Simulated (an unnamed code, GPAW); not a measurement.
## Work function of Rb/Pd(100) at several levels

How far do functional and basis move the work function of Rb/Pd(100)?

Calculated with GPAW 26.7.0 and the unnamed code; unnamed-code plane waves; slab in vacuum with a dipole correction, relaxation, in the first sound run; inputs show where later runs differ.

Most raw output is cut from this account.

## Step 1: Set-up

The cell holds 17 atoms: 16 Pd and 1 Rb. Its edges and angles: a = 5.501 Å, b = 5.501 Å, c = 25.064 Å, α = 90.0°, β = 90.0°, γ = 90.0°. Vacuum lies along c.

## Step 2: Relaxation

Forces are removed first; all later runs use this geometry. The lowest 12 atoms are held at bulk positions and keep their forces.

Input file input.yaml:

```yaml
crystal:
  lattice:
    - [5.5012907576, 0.0, 0.0]
    - [0.0, 5.5012907576, 0.0]
    - [0.0, 0.0, 25.0639480098]
  atoms:
    - { symbol: Pd, position: [0.25, 0.25, 0.3191835539] }
    - { symbol: Pd, position: [0.0, 0.0, 0.3967850554] }
    - { symbol: Pd, position: [0.25, 0.25, 0.474386557] }
    - { symbol: Pd, position: [0.0, 0.0, 0.5519880585] }
    - { symbol: Pd, position: [0.25, 0.75, 0.3191835539] }
    - { symbol: Pd, position: [0.0, 0.5, 0.3967850554] }
    - { symbol: Pd, position: [0.25, 0.75, 0.474386557] }
    - { symbol: Pd, position: [0.0, 0.5, 0.5519880585] }
    - { symbol: Pd, position: [0.75, 0.25, 0.3191835539] }
    - { symbol: Pd, position: [0.5, 0.0, 0.3967850554] }
    - { symbol: Pd, position: [0.75, 0.25, 0.474386557] }
    - { symbol: Pd, position: [0.5, 0.0, 0.5519880585] }
    - { symbol: Pd, position: [0.75, 0.75, 0.3191835539] }
    - { symbol: Pd, position: [0.5, 0.5, 0.3967850554] }
    - { symbol: Pd, position: [0.75, 0.75, 0.474386557] }
    - { symbol: Pd, position: [0.5, 0.5, 0.5519880585] }
    - { symbol: Rb, position: [0.25, 0.25, 0.6808164461] }
kpoints:
  mp_grid: { grid: [6, 6, 1] }
hamiltonian:
  xc: pbe
scf:
  occupations: { method: fermi_dirac, width: 0.1 }
efield:
  axis: 3
  dipole_correction: true
  ramp_width: 0.05
relax:
  f_tol: 0.02
  max_steps: 60
  constraints: [{ sites: [0, 1, 2, 4, 5, 6, 8, 9, 10, 12, 13, 14] }]
output:
  write_potential: true
  write_density: true
  volumetric_format: npy
```

The run is started by

```
dft run input.yaml --threads 4 --pin off --max-ram 8192MiB --backend cpu --events-out ev --progress --plain --runs-dir out
```

Run time: 6.5 min. Hardware: 4 threads of Arm Neoverse N1, shared host; peak memory 3 GiB; 25 min of CPU time.

Step by step:

| step | energy less that of the first step (eV) | largest force component (eV/Å) |
| --- | --- | --- |
| 1 | 0.0000 | 0.6731 |
| 2 | -0.0961 | 0.6195 |
| 3 | -0.2020 | 0.4282 |
| 4 | -0.2583 | 0.1239 |
| 5 | -0.2641 | 0.0504 |
| 6 | -0.2646 | 0.0098 |

Forces are held to the 8 operations that the run works with; a distortion that breaks them can't arise in this run.

The atoms that moved most (Å):

| atom | dx | dy | dz | length |
| --- | --- | --- | --- | --- |
| Rb17 | 0.000 | 0.000 | -0.531 | 0.531 |
| Pd16 | 0.007 | 0.007 | 0.050 | 0.051 |
| Pd12 | 0.007 | -0.007 | 0.050 | 0.051 |
| Pd8 | -0.007 | 0.007 | 0.050 | 0.051 |
| Pd4 | -0.007 | -0.007 | 0.050 | 0.051 |

Final coordinates:

```cif
data_structure
_symmetry_space_group_name_H-M 'P 1'
_symmetry_Int_Tables_number 1
_cell_length_a 5.5013
_cell_length_b 5.5013
_cell_length_c 25.0639
_cell_angle_alpha 90.000
_cell_angle_beta 90.000
_cell_angle_gamma 90.000
_cell_volume 758.54
loop_
_atom_site_label
_atom_site_type_symbol
_atom_site_fract_x
_atom_site_fract_y
_atom_site_fract_z
_atom_site_occupancy
Pd1 Pd 0.25000 0.25000 0.31918 1
Pd2 Pd 0.00000 0.00000 0.39679 1
Pd3 Pd 0.25000 0.25000 0.47439 1
Pd4 Pd 0.99875 0.99875 0.55399 1
Pd5 Pd 0.25000 0.75000 0.31918 1
Pd6 Pd 0.00000 0.50000 0.39679 1
Pd7 Pd 0.25000 0.75000 0.47439 1
Pd8 Pd 0.99875 0.50125 0.55399 1
Pd9 Pd 0.75000 0.25000 0.31918 1
Pd10 Pd 0.50000 0.00000 0.39679 1
Pd11 Pd 0.75000 0.25000 0.47439 1
Pd12 Pd 0.50125 0.99875 0.55399 1
Pd13 Pd 0.75000 0.75000 0.31918 1
Pd14 Pd 0.50000 0.50000 0.39679 1
Pd15 Pd 0.75000 0.75000 0.47439 1
Pd16 Pd 0.50125 0.50125 0.55399 1
Rb17 Rb 0.25000 0.25000 0.65962 1
```

Numbers from this step:

| Quantity | Value |
| --- | --- |
| free energy | -114829.0901 eV |
| smearing term TS | 1.006 eV |
| symmetry operations | 8 |
| upper work function | 1.509 eV |
| lower work function | 5.091 eV |
| dipole along the normal | 0.5990 e·Å |
| dipole field | 0.1429 V/Å |
| vacuum level above | 5.914 eV |
| vacuum level below | 9.496 eV |

Electrostatic potential energy of an electron (with the applied field's), less the Fermi level, planar mean against z:

| z (Å) | electrostatic potential energy of an electron (with the applied field's), less the Fermi level, planar mean (eV) |
| --- | --- |
| 0.0 | 3.30 |
| 0.5 | 4.73 |
| 1.0 | 5.09 |
| 1.5 | 5.09 |
| 2.0 | 5.09 |
| 2.5 | 5.09 |
| 3.0 | 5.09 |
| 3.5 | 5.09 |
| 4.0 | 5.09 |
| 4.5 | 5.09 |
| 5.0 | 5.07 |
| 5.5 | 5.03 |
| 6.0 | 4.87 |
| 6.5 | 4.26 |
| 7.0 | 1.73 |
| 7.5 | -7.90 |
| 8.0 | -15.2 |
| 8.5 | -8.18 |
| 9.0 | -1.43 |
| 9.5 | -9.59 |
| 10.0 | -15.3 |
| 10.5 | -7.36 |
| 11.0 | -1.71 |
| 11.5 | -10.7 |
| 12.0 | -14.9 |
| 12.5 | -6.00 |
| 13.0 | -1.34 |
| 13.5 | -10.5 |
| 14.0 | -14.6 |
| 14.5 | -5.25 |
| 15.0 | 2.23 |
| 15.5 | 2.54 |
| 16.0 | -0.742 |
| 16.5 | -5.05 |
| 17.0 | -2.53 |
| 17.5 | 0.412 |
| 18.0 | 1.08 |
| 18.5 | 1.29 |
| 19.0 | 1.39 |
| 19.5 | 1.45 |
| 20.0 | 1.47 |
| 20.5 | 1.49 |
| 21.0 | 1.50 |
| 21.5 | 1.50 |
| 22.0 | 1.51 |
| 22.5 | 1.51 |
| 23.0 | 1.51 |
| 23.5 | 1.51 |
| 24.0 | 1.51 |
| 24.5 | 1.70 |

The valence density, planar mean oscillates, so the rows of the table below give means over windows of 1.95 Å about each position, cut where the curve ends. Its maxima inside the range that stand out by 2 % of the span (Å: e/Å³): 7.9: 2.20, 9.9: 2.24, 11.8: 2.24, 13.9: 2.22, 16.6: 0.188. Its minima: 8.9: 0.375, 10.9: 0.371, 12.9: 0.344, 15.5: 0.0643.

The valence density, planar mean by z; means over each step:

| z (Å) | valence density, planar mean (e/Å³) |
| --- | --- |
| 2.92 | 6.4e-6 |
| 4.87 | 0.00109 |
| 6.82 | 0.390 |
| 8.77 | 1.22 |
| 10.72 | 1.23 |
| 12.67 | 1.18 |
| 14.62 | 0.876 |
| 16.57 | 0.135 |
| 18.52 | 0.00588 |
| 20.47 | 2.0e-4 |

The relaxation lowered the energy of the cell by 0.265 eV.

## Step 3: Plane waves, PBE

With the geometry fixed, the planar mean of the potential gives the vacuum level on each side.

This step: GPAW, PAW setups; slab in vacuum (GPAW 26.7.0).

Input file run.py:

```python
import json
import numpy as np
from ase import Atoms
from gpaw import GPAW, PW

slab = Atoms(
    ['Pd', 'Pd', 'Pd', 'Pd', 'Pd', 'Pd', 'Pd', 'Pd', 'Pd', 'Pd', 'Pd', 'Pd', 'Pd', 'Pd', 'Pd', 'Pd', 'Rb'],
    positions=[
        [1.37532, 1.37532, 8.00000],
        [0.00000, 0.00000, 9.94500],
        [1.37532, 1.37532, 11.89000],
        [-0.00686, -0.00686, 13.88514],
        [1.37532, 4.12597, 8.00000],
        [0.00000, 2.75065, 9.94500],
        [1.37532, 4.12597, 11.89000],
        [-0.00686, 2.75751, 13.88514],
        [4.12597, 1.37532, 8.00000],
        [2.75065, 0.00000, 9.94500],
        [4.12597, 1.37532, 11.89000],
        [2.75751, -0.00686, 13.88514],
        [4.12597, 4.12597, 8.00000],
        [2.75065, 2.75065, 9.94500],
        [4.12597, 4.12597, 11.89000],
        [2.75751, 2.75751, 13.88514],
        [1.37532, 1.37532, 16.53266]],
    cell=[[5.50129, 0.0, 0.0], [0.0, 5.50129, 0.0], [0.0, 0.0, 25.06395]],
    pbc=[True, True, False])

slab.calc = GPAW(mode=PW(400), xc='PBE', kpts={'size': (6, 6, 1), 'gamma': True},
                 occupations={'name': 'fermi-dirac', 'width': 0.1}, nbands='160%',
                 convergence={'density': 1e-05}, maxiter=200,
                 poissonsolver={'dipolelayer': 'xy'},
                 symmetry={'tolerance': 1e-3}, txt='slab.txt')
result = {}
energy = slab.get_potential_energy()
fermi = slab.calc.get_fermi_level()
v = slab.calc.get_electrostatic_potential().mean((0, 1)) - fermi
n = slab.calc.get_pseudo_density().mean((0, 1))
L = slab.cell[2, 2]
z = np.arange(len(v)) * L / len(v)
low, high = slab.positions[:, 2].min(), slab.positions[:, 2].max()
below, above = np.interp([low - 5.8, high + 5.8], z, v)
slopes = [np.interp(x, z, np.gradient(v, z)) for x in (low - 5.8, high + 5.8)]
eps = np.array([[slab.calc.get_eigenvalues(k, s) for k in range(len(slab.calc.get_ibz_k_points()))]
                for s in range(slab.calc.get_number_of_spins())]) - fermi
top, bottom = eps[eps < 0].max(), eps[eps > 0].min()
dipole = slab.get_dipole_moment()[2]
print(f'energy {energy:.4f} eV, Fermi level {fermi:.4f} eV, dipole {dipole:.5f} e A')
print(f'potential 5.8 A off the faces, from the Fermi level: lower {below:.4f} eV, upper {above:.4f} eV')
print(f'slope of the potential there: lower {slopes[0]:.5f}, upper {slopes[1]:.5f} eV/A')
print(f'nearest levels on the mesh: {top:.4f} and {bottom:.4f} eV')
print('magnetic moment', round(slab.get_magnetic_moment(), 3))
result.update(energy=energy, fermi=fermi, dipole=dipole, below=below, above=above, slopes=slopes, edges=[top, bottom],
              z=z.tolist(), v=v.tolist(), n=n.tolist(), positions=slab.positions.tolist(),
              forces=slab.get_forces(apply_constraint=False).tolist(), moments=slab.get_magnetic_moments().tolist())
json.dump(result, open('result.json', 'w'))
```

The run is started by

```
OMP_NUM_THREADS=1 OPENBLAS_NUM_THREADS=1 python run.py
```

Numbers from this step:

| Item | Value |
| --- | --- |
| dipole along the normal | 0.5981 e·Å |
| levels nearest the Fermi level on the mesh | -0.001510, 0.007195 eV from the Fermi level |
| lower work function | 5.089 eV |

The electrostatic potential energy of an electron (without an applied field's), less the Fermi level, planar mean by z:

z (Å), electrostatic potential energy of an electron (without an applied field's), less the Fermi level, planar mean (eV) and a bar from the least value:
```
      0.0        3.3 ############################
      0.5        5.1 ##############################
      1.0        5.1 ##############################
      1.5        5.1 ##############################
      2.0        5.1 ##############################
      2.5        5.1 ##############################
      3.0        5.1 ##############################
      3.5        5.1 ##############################
      4.0        5.1 ##############################
      4.5        5.1 ##############################
      5.0        5.1 ##############################
      5.5        5.0 ##############################
      6.0        4.9 ##############################
      6.5        4.3 #############################
      7.0        1.8 ##########################
      7.5       -7.7 ##############
      8.0      -19.1 
      8.5       -8.0 ##############
      9.0       -1.1 ######################
      9.5       -9.8 ############
     10.0      -19.2 
     10.5       -6.9 ###############
     11.0       -1.6 ######################
     11.5      -11.6 #########
     12.0      -18.6 #
     12.5       -5.3 #################
     13.0       -1.0 ######################
     13.5      -11.3 ##########
     14.0      -18.3 #
     14.5       -4.5 ##################
     15.0        2.2 ##########################
     15.5        2.6 ###########################
     16.0       -0.4 #######################
     16.5       -4.6 ##################
     17.0       -2.1 #####################
     17.5        0.4 ########################
     18.0        1.1 #########################
     18.5        1.3 #########################
     19.0        1.4 #########################
     19.5        1.4 #########################
     20.0        1.5 ##########################
     20.5        1.5 ##########################
     21.0        1.5 ##########################
     21.5        1.5 ##########################
     22.0        1.5 ##########################
     22.5        1.5 ##########################
     23.0        1.5 ##########################
     23.5        1.5 ##########################
     24.0        1.5 ##########################
     24.5        1.5 ##########################
```

Pseudo valence density, planar mean against z:

| z (Å) | pseudo valence density, planar mean (e/Å³) |
| --- | --- |
| 4.5 | 1.6e-4 |
| 5.0 | 5.9e-4 |
| 5.5 | 0.00229 |
| 6.0 | 0.00873 |
| 6.5 | 0.0346 |
| 7.0 | 0.159 |
| 7.5 | 0.743 |
| 8.0 | 2.28 |
| 8.5 | 0.822 |
| 9.0 | 0.359 |
| 9.5 | 0.974 |
| 10.0 | 2.31 |
| 10.5 | 0.678 |
| 11.0 | 0.373 |
| 11.5 | 1.11 |
| 12.0 | 2.14 |
| 12.5 | 0.566 |
| 13.0 | 0.355 |
| 13.5 | 1.18 |
| 14.0 | 2.22 |
| 14.5 | 0.531 |
| 15.0 | 0.132 |
| 15.5 | 0.0664 |
| 16.0 | 0.128 |
| 16.5 | 0.215 |
| 17.0 | 0.137 |
| 17.5 | 0.0424 |
| 18.0 | 0.00798 |
| 18.5 | 0.00223 |
| 19.0 | 9.5e-4 |
| 19.5 | 5.1e-4 |
| 20.0 | 2.8e-4 |
| 20.5 | 1.6e-4 |

Force by atom:

| atom | x (eV/Å) | y (eV/Å) | z (eV/Å) | size |
| --- | --- | --- | --- | --- |
| Pd1 | 0.000 | 0.000 | -0.194 | 0.194 |
| Pd2 | 0.000 | 0.000 | -0.131 | 0.131 |
| Pd3 | 0.000 | 0.000 | 0.410 | 0.410 |
| Pd4 | -0.007 | -0.007 | -0.007 | 0.012 |
| Pd5 | 0.000 | 0.000 | -0.196 | 0.196 |
| Pd6 | 0.000 | -0.001 | -0.131 | 0.131 |
| Pd7 | 0.000 | 0.000 | 0.336 | 0.336 |
| Pd8 | -0.007 | 0.007 | -0.007 | 0.012 |
| Pd9 | 0.000 | 0.000 | -0.196 | 0.196 |
| Pd10 | -0.001 | 0.000 | -0.131 | 0.131 |
| Pd11 | 0.000 | 0.000 | 0.336 | 0.336 |
| Pd12 | 0.007 | -0.007 | -0.007 | 0.012 |
| Pd13 | 0.000 | 0.000 | -0.200 | 0.200 |
| Pd14 | -0.001 | -0.001 | -0.131 | 0.131 |
| Pd15 | 0.000 | 0.000 | 0.217 | 0.217 |
| Pd16 | 0.007 | 0.007 | -0.007 | 0.012 |
| Rb17 | 0.000 | 0.000 | 0.034 | 0.034 |

The potential is flat to 0.002 eV/Å where it is read, so the vacuum is wide enough. The geometry is the other program's minimum; here the largest force on a free atom is 0.034 eV/Å.

## Step 4: Self-consistent run: xc = "revPBE"

The same geometry under revPBE, to see how far the functional moves the levels against the vacuum.

run.py: that of step 3 with these lines changed.

```diff
@@ -28,3 +28,3 @@
 
-slab.calc = GPAW(mode=PW(400), xc='PBE', kpts={'size': (6, 6, 1), 'gamma': True},
+slab.calc = GPAW(mode=PW(400), xc='revPBE', kpts={'size': (6, 6, 1), 'gamma': True},
                  occupations={'name': 'fermi-dirac', 'width': 0.1}, nbands='160%',
```

Numbers from this step:

| Item | Value |
| --- | --- |
| dipole along the normal | 0.5916 e·Å |
| levels nearest the Fermi level on the mesh | -0.003001, 0.006104 eV from the Fermi level |
| upper work function | 1.380 eV |
| lower work function | 4.921 eV |

The electrostatic potential energy of an electron (without an applied field's), less the Fermi level, planar mean oscillates, so the rows of the table below give means over windows of 1 Å about each position, cut where the curve ends. Its maxima inside the range that stand out by 2 % of the span (Å: eV): 1.8: 4.92, 9.0: -1.15, 11.0: -1.45, 12.8: -0.775, 15.2: 2.73. Its minima: 8.0: -19.2, 9.9: -19.5, 11.9: -19.5, 13.9: -19.3, 16.6: -4.78.

Table of electrostatic potential energy of an electron (without an applied field's), less the Fermi level, planar mean by z; means over each step:

z (Å), electrostatic potential energy of an electron (without an applied field's), less the Fermi level, planar mean (eV) and a bar from the least value:
```
        0        4.3 #############################
        1        4.9 ##############################
        2        4.9 ##############################
        3        4.9 ##############################
        4        4.9 ##############################
        5        4.9 ##############################
        6        4.6 ##############################
        7        0.5 #######################
        8      -14.7 
        9       -3.9 #################
       10      -15.0 
       11       -4.3 ################
       12      -14.7 
       13       -3.6 #################
       14      -14.3 #
       15        1.1 ########################
       16       -0.9 #####################
       17       -2.4 ###################
       18        0.8 ########################
       19        1.2 ########################
       20        1.3 #########################
       21        1.4 #########################
       22        1.4 #########################
       23        1.4 #########################
       24        1.4 #########################
```

The pseudo valence density, planar mean oscillates, so the rows of the table below give means over windows of 1.98 Å about each position, cut where the curve ends. Its maxima inside the range that stand out by 2 % of the span (Å: e/Å³): 7.9: 2.35, 10.0: 2.33, 11.9: 2.41, 13.8: 2.27, 16.5: 0.215. Its minima: 9.0: 0.352, 10.9: 0.355, 12.9: 0.332, 15.5: 0.0639.

Table of pseudo valence density, planar mean by z; means over each step:

| z (Å) | pseudo valence density, planar mean (e/Å³) |
| --- | --- |
| 2.97 | 8.4e-6 |
| 4.95 | 0.00141 |
| 6.93 | 0.443 |
| 8.91 | 1.11 |
| 10.89 | 1.11 |
| 12.87 | 1.05 |
| 14.85 | 0.584 |
| 16.83 | 0.126 |
| 18.81 | 0.00280 |
| 20.79 | 1.6e-4 |

Force by atom:

| atom | x (eV/Å) | y (eV/Å) | z (eV/Å) | size |
| --- | --- | --- | --- | --- |
| Pd1 | 0.000 | 0.000 | -0.371 | 0.371 |
| Pd2 | 0.000 | 0.000 | -0.125 | 0.125 |
| Pd3 | 0.000 | 0.000 | 0.414 | 0.414 |
| Pd4 | -0.013 | -0.013 | 0.127 | 0.128 |
| Pd5 | 0.000 | 0.000 | -0.374 | 0.374 |
| Pd6 | 0.000 | 0.000 | -0.125 | 0.125 |
| Pd7 | 0.000 | 0.000 | 0.338 | 0.338 |
| Pd8 | -0.013 | 0.013 | 0.127 | 0.128 |
| Pd9 | 0.000 | 0.000 | -0.374 | 0.374 |
| Pd10 | 0.000 | 0.000 | -0.125 | 0.125 |
| Pd11 | 0.000 | 0.000 | 0.338 | 0.338 |
| Pd12 | 0.013 | -0.013 | 0.127 | 0.128 |
| Pd13 | 0.000 | 0.000 | -0.378 | 0.378 |
| Pd14 | 0.000 | 0.000 | -0.125 | 0.125 |
| Pd15 | 0.000 | 0.000 | 0.218 | 0.218 |
| Pd16 | 0.013 | 0.013 | 0.127 | 0.128 |
| Rb17 | 0.000 | 0.000 | 0.182 | 0.182 |

The upper face's work function is 1.380 eV, against 1.509 eV in the first plane-wave PBE run at this geometry.

## Step 5: OptPBE vdW: xc = "optPBE-vdW"

The same geometry under optPBE-vdW, to see how far the functional moves the levels against the vacuum (the van der Waals functionals take revPBE setups).

run.py: that of step 4 with these lines changed.

```diff
@@ -28,3 +28,3 @@
 
-slab.calc = GPAW(mode=PW(400), xc='revPBE', kpts={'size': (6, 6, 1), 'gamma': True},
+slab.calc = GPAW(mode=PW(400), xc='optPBE-vdW', kpts={'size': (6, 6, 1), 'gamma': True},
                  occupations={'name': 'fermi-dirac', 'width': 0.1}, nbands='160%',
```

This step gave:

| Property | Result |
| --- | --- |
| dipole along the normal | 0.5670 e·Å |
| levels nearest the Fermi level on the mesh | -0.004352, 0.003517 eV from the Fermi level |
| upper work function | 1.877 eV |
| lower work function | 5.272 eV |

The electrostatic potential energy of an electron (without an applied field's), less the Fermi level, planar mean oscillates, so the rows of the table below give means over windows of 1 Å about each position, cut where the curve ends. Its maxima inside the range that stand out by 2 % of the span (Å: eV): 1.8: 5.27, 9.0: -1.12, 11.0: -1.40, 12.8: -0.740, 15.2: 2.88. Its minima: 8.0: -19.1, 9.9: -19.4, 11.9: -19.4, 13.9: -19.1, 16.6: -4.45.

The electrostatic potential energy of an electron (without an applied field's), less the Fermi level, planar mean by z; means over each step:

| z (Å) | electrostatic potential energy of an electron (without an applied field's), less the Fermi level, planar mean (eV) |
| --- | --- |
| 0 | 4.64 |
| 1 | 5.27 |
| 2 | 5.27 |
| 3 | 5.27 |
| 4 | 5.27 |
| 5 | 5.24 |
| 6 | 4.94 |
| 7 | 0.684 |
| 8 | -14.6 |
| 9 | -3.84 |
| 10 | -14.8 |
| 11 | -4.22 |
| 12 | -14.5 |
| 13 | -3.57 |
| 14 | -14.2 |
| 15 | 1.21 |
| 16 | -0.613 |
| 17 | -1.99 |
| 18 | 1.28 |
| 19 | 1.71 |
| 20 | 1.82 |
| 21 | 1.86 |
| 22 | 1.87 |
| 23 | 1.88 |
| 24 | 1.88 |

The upper face's work function is 1.877 eV, against 1.509 eV in the first plane-wave PBE run at this geometry.

[end of part 1 of 2]

[Logs are printed without paths, hosts, clocks, repeated set-up lines and the standing remarks that a program may print on its own settings, such as how far it seeks lower states.]

[Hosts, paths, dates, database ids (printed as entryN), source tags and the programs' standing remarks are cut or masked in the printed files.]
